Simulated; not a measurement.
## Surface bands of Zr(0001), 11 layers

Wanted: the surface levels of Zr(0001), 11 layers, and its levels against the vacuum.

Method: plane-wave DFT, PBEsol, built-in PAW, in the first sound run; inputs show where later runs differ.

## (1) The starting structure

The cell holds 11 atoms: 11 Zr. Its edges and angles: a = 3.230 Å, b = 3.230 Å, c = 43.727 Å, α = 90.0°, β = 90.0°, γ = 60.0°. Vacuum lies along c.

As a file:

```cif
data_structure
_symmetry_space_group_name_H-M 'P 1'
_symmetry_Int_Tables_number 1
_cell_length_a 3.2300
_cell_length_b 3.2300
_cell_length_c 43.7270
_cell_angle_alpha 90.000
_cell_angle_beta 90.000
_cell_angle_gamma 60.000
_cell_volume 395.08
loop_
_atom_site_label
_atom_site_type_symbol
_atom_site_fract_x
_atom_site_fract_y
_atom_site_fract_z
_atom_site_occupancy
Zr1 Zr 0.00000 0.00000 0.20582 1
Zr2 Zr 0.66667 0.66667 0.26466 1
Zr3 Zr 0.00000 0.00000 0.32349 1
Zr4 Zr 0.66667 0.66667 0.38233 1
Zr5 Zr 0.00000 0.00000 0.44116 1
Zr6 Zr 0.66667 0.66667 0.50000 1
Zr7 Zr 0.00000 0.00000 0.55884 1
Zr8 Zr 0.66667 0.66667 0.61767 1
Zr9 Zr 0.00000 0.00000 0.67651 1
Zr10 Zr 0.66667 0.66667 0.73534 1
Zr11 Zr 0.00000 0.00000 0.79418 1
```

## (2) Relaxing the slab

The structure is relaxed first, because levels and dipoles at a surface follow the positions of the outer atoms.

input.yaml reads:

```yaml
crystal:
  lattice:
    - [3.23, 0.0, 0.0]
    - [1.615, 2.7972620542, 0.0]
    - [0.0, 0.0, 43.72695]
  atoms:
    - { symbol: Zr, position: [0.0, 0.0, 0.2058227249] }
    - { symbol: Zr, position: [0.6666666667, 0.6666666667, 0.2646581799] }
    - { symbol: Zr, position: [0.0, 0.0, 0.3234936349] }
    - { symbol: Zr, position: [0.6666666667, 0.6666666667, 0.38232909] }
    - { symbol: Zr, position: [0.0, 0.0, 0.441164545] }
    - { symbol: Zr, position: [0.6666666667, 0.6666666667, 0.5] }
    - { symbol: Zr, position: [0.0, 0.0, 0.558835455] }
    - { symbol: Zr, position: [0.6666666667, 0.6666666667, 0.61767091] }
    - { symbol: Zr, position: [0.0, 0.0, 0.6765063651] }
    - { symbol: Zr, position: [0.6666666667, 0.6666666667, 0.7353418201] }
    - { symbol: Zr, position: [0.0, 0.0, 0.7941772751] }
kpoints:
  mp_grid: { grid: [18, 18, 1] }
hamiltonian:
  xc: pbesol
scf:
  occupations: { method: fermi_dirac, width: 0.1 }
  convergence: { dr2_threshold: 1.0e-08 }
efield:
  axis: 3
  dipole_correction: true
  ramp_position: 0.97
  ramp_width: 0.06
relax:
  f_tol: 0.01
  max_steps: 60
  constraints: [{ sites: [3, 4, 5, 6, 7] }]
output:
  write_potential: true
  write_density: true
  volumetric_format: npy
```

The run is started by

```sh
> dft run input.yaml --threads 4 --pin off --max-ram 12288MiB --backend cpu --events-out ev --progress --plain --runs-dir out
```

Numbers of over 12 decimals in the logs are rounded to 6 here.

The log of the run:

```text
Engine: dft, x86_64-unknown-linux-gnu
Pseudopotentials: kind: paw
Pseudopotential: Zr, paw, valence charge 12, recommended cutoff 420 eV (normal), Zr.paw
Functional definition: PBEsol
  exchange = pbesol_x
  correlation = pbesol_c
Crystal: 11 atoms, lattice volume = 395.080 Å³
Basis set: ecut = 420 eV, 7887 PW (Γ), exchange–correlation on 48×48×600 points (8 copies of the dense FFT grid, shifted against one another)
Bands: 80, of which v1, the nominal top of the filled ones, is band 66 counted from 1 (65 counted from 0)
Symmetry: 6 space group operations
k-points: 37 of 324 (time reversal used)
Non-local potential: Zr, projectors of the file, l = 0: 3, l = 1: 2, l = 2: 2, l = 3: 2
PAW form: soft (Blöchl's): semilocal exchange-correlation on the pseudo side does not see the compensation charge
PAW frozen core: Zr, regenerated for the run's functional, and the local potential with it (the file was generated under x = pbe(κ = 0.804, μ = 0.219515), c = pbe(β = 0.066725))
PAW one-centre angular grid: Zr, 590 points (default); XC on 64 Gauss nodes
Initial density: superposition of atomic densities (neutral atoms: chi_scale 0, normalization atom), corrected by the library's trained network
Initial wavefunctions: pseudopotential atomic-orbital guess
Functional: x = pbesol(κ = 0.804, μ = 0.123457), c = pbesol(β = 0.046)
SCF iter   1: F=—  HF=-45413.069804 eV  |F-HF|=—  |Δ(HF+E_count)|=         —  Δρ=5.62e-3  dr2=9.76e0  ethr=1.77e-3  p=0.000 e·Å  D=3.10e-13 V/Å  ΔV_dip=-0.00 eV  dr2_dipole=4.45e-7  V_vac-E_F(+/−)=4.30/4.30 eV  ⟨swp⟩=7.6  Hψ=12576  notcnv=0
efield: sawtooth ramp at fractional position 0.9700 (set: `efield.ramp_position`, or a place that a band, a saddle search or an elastic batch's reference lends), width 0.0600; the density the first Hamiltonian is built on has a dipole p = 0.000 e·Å; the dipole correction subtracts the counter field D = 3.10e-13 V/Å, which shifts the + side's vacuum level by -0.00 eV against the − side's; the planar-averaged density in the ramp window peaks in size at 4.5e-5 e/Å³
preconditioner: auto → LDOS  [metal: Δε(μ)=0.006 eV  Ē_g=2.453 eV  σ=0.100 eV  W_gap=0.01  n_scr=60 (ndim 8)  ℏωp=12.4 eV  f_vac=0.318  D(μ)=14.78/eV (n_scr^D=150)  β→1.0]
SCF iter   2: F=—  HF=-45413.026151 eV  |F-HF|=—  |Δ(HF+E_count)|=   4.37e-2  Δρ=1.03e-3  dr2=5.16e-2  ethr=1.77e-3  p=-0.000 e·Å  D=-4.99e-6 V/Å  ΔV_dip=0.00 eV  dr2_dipole=5.27e-7  V_vac-E_F(+/−)=4.24/4.24 eV  ⟨swp⟩=1.1  Hψ=3408  notcnv=0
SCF iter   3: F=—  HF=-45413.026174 eV  |F-HF|=—  |Δ(HF+E_count)|=   2.22e-5  Δρ=2.90e-4  dr2=2.18e-3  ethr=3.91e-5  p=-0.000 e·Å  D=-1.78e-6 V/Å  ΔV_dip=0.00 eV  dr2_dipole=2.60e-8  V_vac-E_F(+/−)=4.26/4.26 eV  ⟨swp⟩=1.6  Hψ=3233  notcnv=0
SCF iter   4: F=—  HF=-45413.026218 eV  |F-HF|=—  |Δ(HF+E_count)|=   4.40e-5  Δρ=7.74e-5  dr2=3.14e-5  ethr=1.65e-6  p=-0.000 e·Å  D=-8.52e-7 V/Å  ΔV_dip=0.00 eV  dr2_dipole=6.98e-9  V_vac-E_F(+/−)=4.26/4.26 eV  ⟨swp⟩=2.2  Hψ=4092  notcnv=0
SCF iter   5: F=—  HF=-45413.026248 eV  |F-HF|=—  |Δ(HF+E_count)|=   3.09e-5  Δρ=2.66e-5  dr2=4.59e-6  ethr=2.38e-8  p=-0.000 e·Å  D=-3.56e-7 V/Å  ΔV_dip=0.00 eV  dr2_dipole=3.73e-10  V_vac-E_F(+/−)=4.27/4.27 eV  ⟨swp⟩=3.4  Hψ=6332  notcnv=0
SCF iter   6: F=—  HF=-45413.025740 eV  |F-HF|=—  |Δ(HF+E_count)|=   5.08e-4  Δρ=1.12e-5  dr2=1.87e-6  ethr=3.47e-9  p=-0.000 e·Å  D=-9.33e-8 V/Å  ΔV_dip=0.00 eV  dr2_dipole=1.16e-11  V_vac-E_F(+/−)=4.27/4.27 eV  ⟨swp⟩=2.4  Hψ=5310  notcnv=0
SCF iter   7: F=—  HF=-45413.025741 eV  |F-HF|=—  |Δ(HF+E_count)|=   1.33e-7  Δρ=3.22e-6  dr2=1.16e-7  ethr=1.42e-9  p=-0.000 e·Å  D=-2.66e-8 V/Å  ΔV_dip=0.00 eV  dr2_dipole=9.80e-12  V_vac-E_F(+/−)=4.27/4.27 eV  ⟨swp⟩=2.9  Hψ=5088  notcnv=0
SCF iter   8: F=—  HF=-45413.025741 eV  |F-HF|=—  |Δ(HF+E_count)|=   3.64e-8  Δρ=1.28e-6  dr2=2.10e-8  ethr=7.58e-12  p=-0.000 e·Å  D=-9.29e-9 V/Å  ΔV_dip=0.00 eV  dr2_dipole=1.42e-12  V_vac-E_F(+/−)=4.27/4.27 eV  ⟨swp⟩=10.8  Hψ=22753  notcnv=0
SCF iter   9: F=-45413.025741 eV  HF=-45413.025741 eV  |F-HF|=2.91e-10  |Δ(HF+E_count)|=   6.02e-9  Δρ=5.23e-7  dr2=4.92e-9  ethr=7.58e-12  p=-0.000 e·Å  D=-1.70e-9 V/Å  ΔV_dip=0.00 eV  dr2_dipole=1.94e-14  V_vac-E_F(+/−)=4.27/4.27 eV  ⟨swp⟩=9.0  Hψ=18608  notcnv=0
SCF 1 converged in 9 iterations: F = -45413.025741 eV  dr2 = 4.92e-9
  greatest PAW one-centre occupation: 0.997 electrons in one spin orbital (limit 2), on the Zr atom at site 10 (counted from 0), in its partial waves of l = 0
relax step   1: F+E_penalty+E_count = -45413.02574065 eV  Δ(F+E_penalty+E_count) = +0.000e0 eV  max|allowed force component| = 6.417e-1 eV/Å  Δτ_max = 0.0000 Å  (9 SCF iters, accepted)
Initial density: handed on by an earlier stage of this run
Initial wavefunctions: those handed on with the density
iter 1 solved again at ethr=2.20e-3 eV; its pass at ethr=3.10e-3 eV (dr2=2.91e0 eV) is discarded
SCF iter   1: F=—  HF=-45413.361272 eV  |F-HF|=—  |Δ(HF+E_count)|=         —  Δρ=8.72e-3  dr2=3.24e0  ethr=2.20e-3  p=-0.000 e·Å  D=-1.70e-9 V/Å  ΔV_dip=0.00 eV  dr2_dipole=4.98e-9  V_vac-E_F(+/−)=4.30/4.30 eV  ⟨swp⟩=1.0  Hψ=9923  notcnv=0
efield: sawtooth ramp at fractional position 0.9700 (set: `efield.ramp_position`, or a place that a band, a saddle search or an elastic batch's reference lends), width 0.0600; the density the first Hamiltonian is built on has a dipole p = -0.000 e·Å; the dipole correction subtracts the counter field D = -1.70e-9 V/Å, which shifts the + side's vacuum level by +0.00 eV against the − side's; the planar-averaged density in the ramp window peaks in size at 5.4e-7 e/Å³
preconditioner: auto → LDOS  [metal: Δε(μ)=0.013 eV  Ē_g=2.513 eV  σ=0.100 eV  W_gap=0.03  n_scr=60 (ndim 8)  ℏωp=12.4 eV  f_vac=0.328  D(μ)=12.01/eV (n_scr^D=86)  β→1.0]
SCF iter   2: F=—  HF=-45413.197137 eV  |F-HF|=—  |Δ(HF+E_count)|=   1.64e-1  Δρ=4.95e-3  dr2=7.15e-1  ethr=2.20e-3  p=-0.000 e·Å  D=-1.70e-7 V/Å  ΔV_dip=0.00 eV  dr2_dipole=8.33e-10  V_vac-E_F(+/−)=3.96/3.96 eV  ⟨swp⟩=2.9  Hψ=4651  notcnv=0
SCF iter   3: F=—  HF=-45413.140330 eV  |F-HF|=—  |Δ(HF+E_count)|=   5.68e-2  Δρ=1.40e-3  dr2=2.65e-2  ethr=5.42e-4  p=0.000 e·Å  D=4.13e-7 V/Å  ΔV_dip=-0.00 eV  dr2_dipole=3.05e-10  V_vac-E_F(+/−)=4.15/4.15 eV  ⟨swp⟩=2.1  Hψ=4854  notcnv=0
SCF iter   4: F=—  HF=-45413.136326 eV  |F-HF|=—  |Δ(HF+E_count)|=   4.00e-3  Δρ=3.78e-4  dr2=1.08e-3  ethr=2.01e-5  p=0.000 e·Å  D=8.91e-8 V/Å  ΔV_dip=-0.00 eV  dr2_dipole=6.94e-10  V_vac-E_F(+/−)=4.16/4.16 eV  ⟨swp⟩=2.4  Hψ=5206  notcnv=0
[...]
SCF iter   7: F=—  HF=-45413.165644 eV  |F-HF|=—  |Δ(HF+E_count)|=   5.06e-4  Δρ=5.99e-6  dr2=5.55e-7  ethr=3.09e-9  p=-0.000 e·Å  D=-9.12e-9 V/Å  ΔV_dip=0.00 eV  dr2_dipole=1.49e-11  V_vac-E_F(+/−)=4.24/4.24 eV  ⟨swp⟩=2.8  Hψ=5581  notcnv=0
SCF iter   8: F=—  HF=-45413.165644 eV  |F-HF|=—  |Δ(HF+E_count)|=   5.74e-8  Δρ=2.96e-6  dr2=9.10e-8  ethr=4.21e-10  p=-0.000 e·Å  D=-4.57e-9 V/Å  ΔV_dip=0.00 eV  dr2_dipole=3.05e-14  V_vac-E_F(+/−)=4.25/4.25 eV  ⟨swp⟩=2.7  Hψ=5667  notcnv=0
SCF iter   9: F=-45413.165644 eV  HF=-45413.165644 eV  |F-HF|=5.53e-10  |Δ(HF+E_count)|=   1.15e-8  Δρ=7.22e-7  dr2=3.55e-9  ethr=7.58e-12  p=-0.000 e·Å  D=-2.02e-9 V/Å  ΔV_dip=0.00 eV  dr2_dipole=8.17e-13  V_vac-E_F(+/−)=4.25/4.25 eV  ⟨swp⟩=7.1  Hψ=22064  notcnv=0
SCF 3 converged in 9 iterations: F = -45413.165644 eV  dr2 = 3.55e-9
relax step   3: F+E_penalty+E_count = -45413.16564359 eV  Δ(F+E_penalty+E_count) = -2.973e-2 eV  max|allowed force component| = 8.828e-2 eV/Å  Δτ_max = 0.1016 Å  (9 SCF iters, accepted)
[...]
relax step   4: F+E_penalty+E_count = -45413.16678851 eV  Δ(F+E_penalty+E_count) = -1.145e-3 eV  max|allowed force component| = 1.132e-2 eV/Å  Δτ_max = 0.0138 Å  (8 SCF iters, accepted)
SCF iter   1: F=—  HF=-45413.167407 eV  |F-HF|=—  |Δ(HF+E_count)|=         —  Δρ=1.80e-4  dr2=2.34e-3  ethr=2.00e-5  p=-0.000 e·Å  D=-3.23e-10 V/Å  ΔV_dip=0.00 eV  dr2_dipole=2.12e-11  V_vac-E_F(+/−)=4.24/4.24 eV  ⟨swp⟩=1.0  Hψ=3700  notcnv=0
efield: sawtooth ramp at fractional position 0.9700 (set: `efield.ramp_position`, or a place that a band, a saddle search or an elastic batch's reference lends), width 0.0600; the density the first Hamiltonian is built on has a dipole p = -0.000 e·Å; the dipole correction subtracts the counter field D = -3.23e-10 V/Å, which shifts the + side's vacuum level by +0.00 eV against the − side's; the planar-averaged density in the ramp window peaks in size at 4.7e-7 e/Å³
preconditioner: auto → LDOS  [metal: Δε(μ)=0.001 eV  Ē_g=2.500 eV  σ=0.100 eV  W_gap=0.00  n_scr=60 (ndim 8)  ℏωp=12.4 eV  f_vac=0.329  D(μ)=12.58/eV (n_scr^D=98)  β→1.0]
SCF iter   2: F=—  HF=-45413.167348 eV  |F-HF|=—  |Δ(HF+E_count)|=   5.85e-5  Δρ=6.95e-5  dr2=2.02e-4  ethr=1.77e-6  p=-0.000 e·Å  D=-4.24e-9 V/Å  ΔV_dip=0.00 eV  dr2_dipole=2.65e-13  V_vac-E_F(+/−)=4.24/4.24 eV  ⟨swp⟩=1.0  Hψ=3404  notcnv=0
SCF iter   3: F=—  HF=-45413.167345 eV  |F-HF|=—  |Δ(HF+E_count)|=   3.46e-6  Δρ=2.08e-5  dr2=8.57e-6  ethr=1.53e-7  p=0.000 e·Å  D=4.47e-9 V/Å  ΔV_dip=-0.00 eV  dr2_dipole=4.01e-13  V_vac-E_F(+/−)=4.24/4.24 eV  ⟨swp⟩=2.0  Hψ=3408  notcnv=0
SCF iter   4: F=—  HF=-45413.166819 eV  |F-HF|=—  |Δ(HF+E_count)|=   5.26e-4  Δρ=4.95e-6  dr2=2.24e-7  ethr=6.49e-9  p=0.000 e·Å  D=2.09e-9 V/Å  ΔV_dip=-0.00 eV  dr2_dipole=4.90e-12  V_vac-E_F(+/−)=4.24/4.24 eV  ⟨swp⟩=2.1  Hψ=4271  notcnv=0
SCF iter   5: F=—  HF=-45413.166819 eV  |F-HF|=—  |Δ(HF+E_count)|=   1.05e-8  Δρ=1.50e-6  dr2=3.91e-8  ethr=1.70e-10  p=0.000 e·Å  D=1.58e-9 V/Å  ΔV_dip=-0.00 eV  dr2_dipole=3.58e-12  V_vac-E_F(+/−)=4.24/4.24 eV  ⟨swp⟩=3.0  Hψ=5483  notcnv=0
SCF iter   6: F=-45413.166819 eV  HF=-45413.166819 eV  |F-HF|=1.32e-9  |Δ(HF+E_count)|=   4.00e-9  Δρ=5.71e-7  dr2=5.72e-9  ethr=7.58e-12  p=0.000 e·Å  D=1.17e-9 V/Å  ΔV_dip=-0.00 eV  dr2_dipole=5.05e-14  V_vac-E_F(+/−)=4.24/4.24 eV  ⟨swp⟩=9.5  Hψ=20119  notcnv=0
SCF 5 converged in 6 iterations: F = -45413.166819 eV  dr2 = 5.72e-9
  greatest PAW one-centre occupation: 0.997 electrons in one spin orbital (limit 2), on the Zr atom at site 0 (counted from 0), in its partial waves of l = 0
relax step   5: F+E_penalty+E_count = -45413.16681900 eV  Δ(F+E_penalty+E_count) = -3.049e-5 eV  max|allowed force component| = 1.987e-4 eV/Å  Δτ_max = 0.0021 Å  (6 SCF iters, accepted)
NSCF: frozen V_eff on 37 k-points
the band table was solved once a step of the walk had ended and its energy, with any forces and stress, was formed, with the checks that follow a solve (11811 applications of the Hamiltonian). They found nothing against the state; the energy, forces and stress were not computed again (output.eigenvalues in the input reference)
WARN: The output density's exchange-correlation potential varies sharply where the density is thin. Do not read a vacuum level from v_tot or v_xc, or from such a field of the output density. On a cell that repeats whose density bears no net charge and no dipole along the vacuum's axis use v_es (v_loc + v_h of the components); under efield.dipole_correction with no amplitude use v_es + v_field, which holds any externa [...]
SCF converged after 6 iterations
Free energy (F): -45413.166819 eV
Harris-Foulkes:  -45413.166819 eV  (|F-HF|=1.32e-9)
Internal energy: -45412.740631 eV  (E = F + TS)
E sigma→0 (E₀):  -45412.953725 eV
Entropy (-TS):   -0.426188 eV (-38.744 meV/atom)
Fermi energy:    7.538476 eV
Dipole field:    D = 0.000000 V/Å  (p = 0.000000 e·Å, saw-weighted, corrected)
Work function:   Φ+ = 4.2390 eV   Φ− = 4.2390 eV
Levels:          The Fermi level and band energies are counted from a zero that moves with the ramp; work functions are not
--- Per-component energies (eV) ---
  E_band       = -1907.083176
  E_kinetic    = 3657.145376
  E_local      = -172623.745544  (includes V_loc(G=0)·N_el)
  E_nonlocal   = 906.857818
  E_hartree    = 84570.076382
  E_xc         = -1759.751426
  E_vxc        = -2086.789057  (∫ρ·V_xc dr)
  E_paw        = -31903.130746  (= ΣΔE_a)
  E_vpaw       = -900.698212  (= ΣTr[D̂ρ^β])
  E_aug_tail   = 0.000257  (compensation charges beyond the density's cutoff)
  E_efield     = 0.000000  (sawtooth field / dipole correction)
  E_vefield    = -0.000000  (∫n·V_field dr)
  E_ewald      = 71737.984326
  E_core_change = 1.822925  (= ΣΔE_core)
  E_smearing   = -0.426188  (= −TS)
  E_closure    = -0.000000  (closes the sum)
  Σ components = -45413.166819   (vs F -45413.166819, Δ=0.00e0)
--- Forces (eV/Å), atoms counted from 1 ---
  atom   1  Zr     0.00000000     0.00000000    -0.00019869
  atom   2  Zr     0.00000000    -0.00000000    -0.00004787
  atom   3  Zr     0.00000000     0.00000000     0.00015076
  atom   4  Zr     0.00000000    -0.00000000     0.15629390
  atom   5  Zr    -0.00000000     0.00000000    -0.00396716
  atom   6  Zr     0.00000000    -0.00000000    -0.00000011
  atom   7  Zr    -0.00000000     0.00000000     0.00396735
  atom   8  Zr    -0.00000000    -0.00000000    -0.15629379
  atom   9  Zr     0.00000000     0.00000000    -0.00015101
  atom  10  Zr    -0.00000000    -0.00000000     0.00004804
  atom  11  Zr     0.00000000     0.00000000     0.00019865
  max |Σ_I F_I| component: 8.11e-8 eV/Å
--- Band table (eV; the first three rows and the last of 37) ---
  k-point 0: bands = [... 62 lower, 8.1887, 8.2031, 8.2031, 8.2293, 8.2293, 8.2691, 8.2691, 8.3101, ... 10 higher]
  k-point 1: bands = [... 62 lower, 8.0841, 8.1200, 8.1406, 8.1601, 8.2395, 8.2526, 8.2645, 8.2719, ... 10 higher]
  k-point 2: bands = [... 62 lower, 7.7998, 7.8071, 7.8598, 7.9843, 8.0485, 8.1627, 8.1911, 8.3892, ... 10 higher]
  k-point 36: bands = [... 62 lower, 6.4424, 6.6964, 6.6964, 7.5587, 7.5666, 7.5813, 7.6156, 7.6387, ... 10 higher]
--- Relaxed structure (5 steps of the walk, 5 accepted, 0 SCFs on fresh bases) ---
  F+E_penalty+E_count = -45413.16681900 eV   max|allowed force component| = 1.987e-4 eV/Å
  atoms:
    - { symbol: Zr, position: [1.0351452865004724e-17, 0, 0.210988] }
    - { symbol: Zr, position: [0.666667, 0.666667, 0.265524] }
    - { symbol: Zr, position: [2.2085236094576815e-18, 0, 0.324596] }
    - { symbol: Zr, position: [0.666667, 0.666667, 0.38232909] }
    - { symbol: Zr, position: [0.0, 0.0, 0.441165] }
    - { symbol: Zr, position: [0.666667, 0.666667, 0.5] }
    - { symbol: Zr, position: [0.0, 0.0, 0.558835455] }
    - { symbol: Zr, position: [0.666667, 0.666667, 0.61767091] }
    - { symbol: Zr, position: [-2.2085247972543645e-18, 0, 0.675404] }
    - { symbol: Zr, position: [0.666667, 0.666667, 0.734476] }
    - { symbol: Zr, position: [-1.0351448479450584e-17, 0, 0.789012] }
```

Wall time 3.1 min (4 threads of Intel Xeon Platinum 8259CL at 2.50GHz (Skylake/Cascade Lake), shared host); peak memory 1.6 GiB; 12 min of CPU time.

Relaxation path:

```tsv
step	energy less that of the first step (eV)	largest force component (eV/Å)
1	0.0000	0.6417
2	-0.1102	0.3942
3	-0.1399	0.0883
4	-0.1410	0.0113
5	-0.1411	0.0002
```

Forces are held to the 6 operations that the run works with; a distortion that breaks them can't arise in this run.

The atoms that moved most (Å):

```tsv
atom	dx	dy	dz	length
Zr1	0.000	0.000	0.226	0.226
Zr11	0.000	0.000	-0.226	0.226
Zr9	0.000	0.000	-0.048	0.048
Zr3	0.000	0.000	0.048	0.048
Zr2	0.000	0.000	0.038	0.038
Zr10	0.000	0.000	-0.038	0.038
```

The relaxed structure:

```cif
data_structure
_symmetry_space_group_name_H-M 'P 1'
_symmetry_Int_Tables_number 1
_cell_length_a 3.2300
_cell_length_b 3.2300
_cell_length_c 43.7270
_cell_angle_alpha 90.000
_cell_angle_beta 90.000
_cell_angle_gamma 60.000
_cell_volume 395.08
loop_
_atom_site_label
_atom_site_type_symbol
_atom_site_fract_x
_atom_site_fract_y
_atom_site_fract_z
_atom_site_occupancy
Zr1 Zr 0.00000 0.00000 0.21099 1
Zr2 Zr 0.66667 0.66667 0.26552 1
Zr3 Zr 0.00000 0.00000 0.32460 1
Zr4 Zr 0.66667 0.66667 0.38233 1
Zr5 Zr 0.00000 0.00000 0.44116 1
Zr6 Zr 0.66667 0.66667 0.50000 1
Zr7 Zr 0.00000 0.00000 0.55884 1
Zr8 Zr 0.66667 0.66667 0.61767 1
Zr9 Zr 0.00000 0.00000 0.67540 1
Zr10 Zr 0.66667 0.66667 0.73448 1
Zr11 Zr 0.00000 0.00000 0.78901 1
```

This step gave:

```yaml
energy_at_zero_smearing: -45412.9537 eV
work_function_upper_face: 4.239 eV
```

The relaxation took 5 steps and lowered the energy by 0.14 eV; the largest force on the free atoms ends at 2.0e-4 eV/Å.

The work function of the upper face is 4.24 eV.

[end of part 1 of 3]

[Logs are printed without paths, hosts, clocks, repeated set-up lines and the standing remarks that a program may print on its own settings, such as how far it seeks lower states.]

[Hosts, paths, dates, database ids (printed as entryN), source tags and the programs' standing remarks are cut or masked in the printed files.]

[Maps of the electrostatic potential energy from the program leave out the sawtooth potential of an applied field or a dipole correction, so their vacuum need not be flat; planar profiles and work functions include it.]
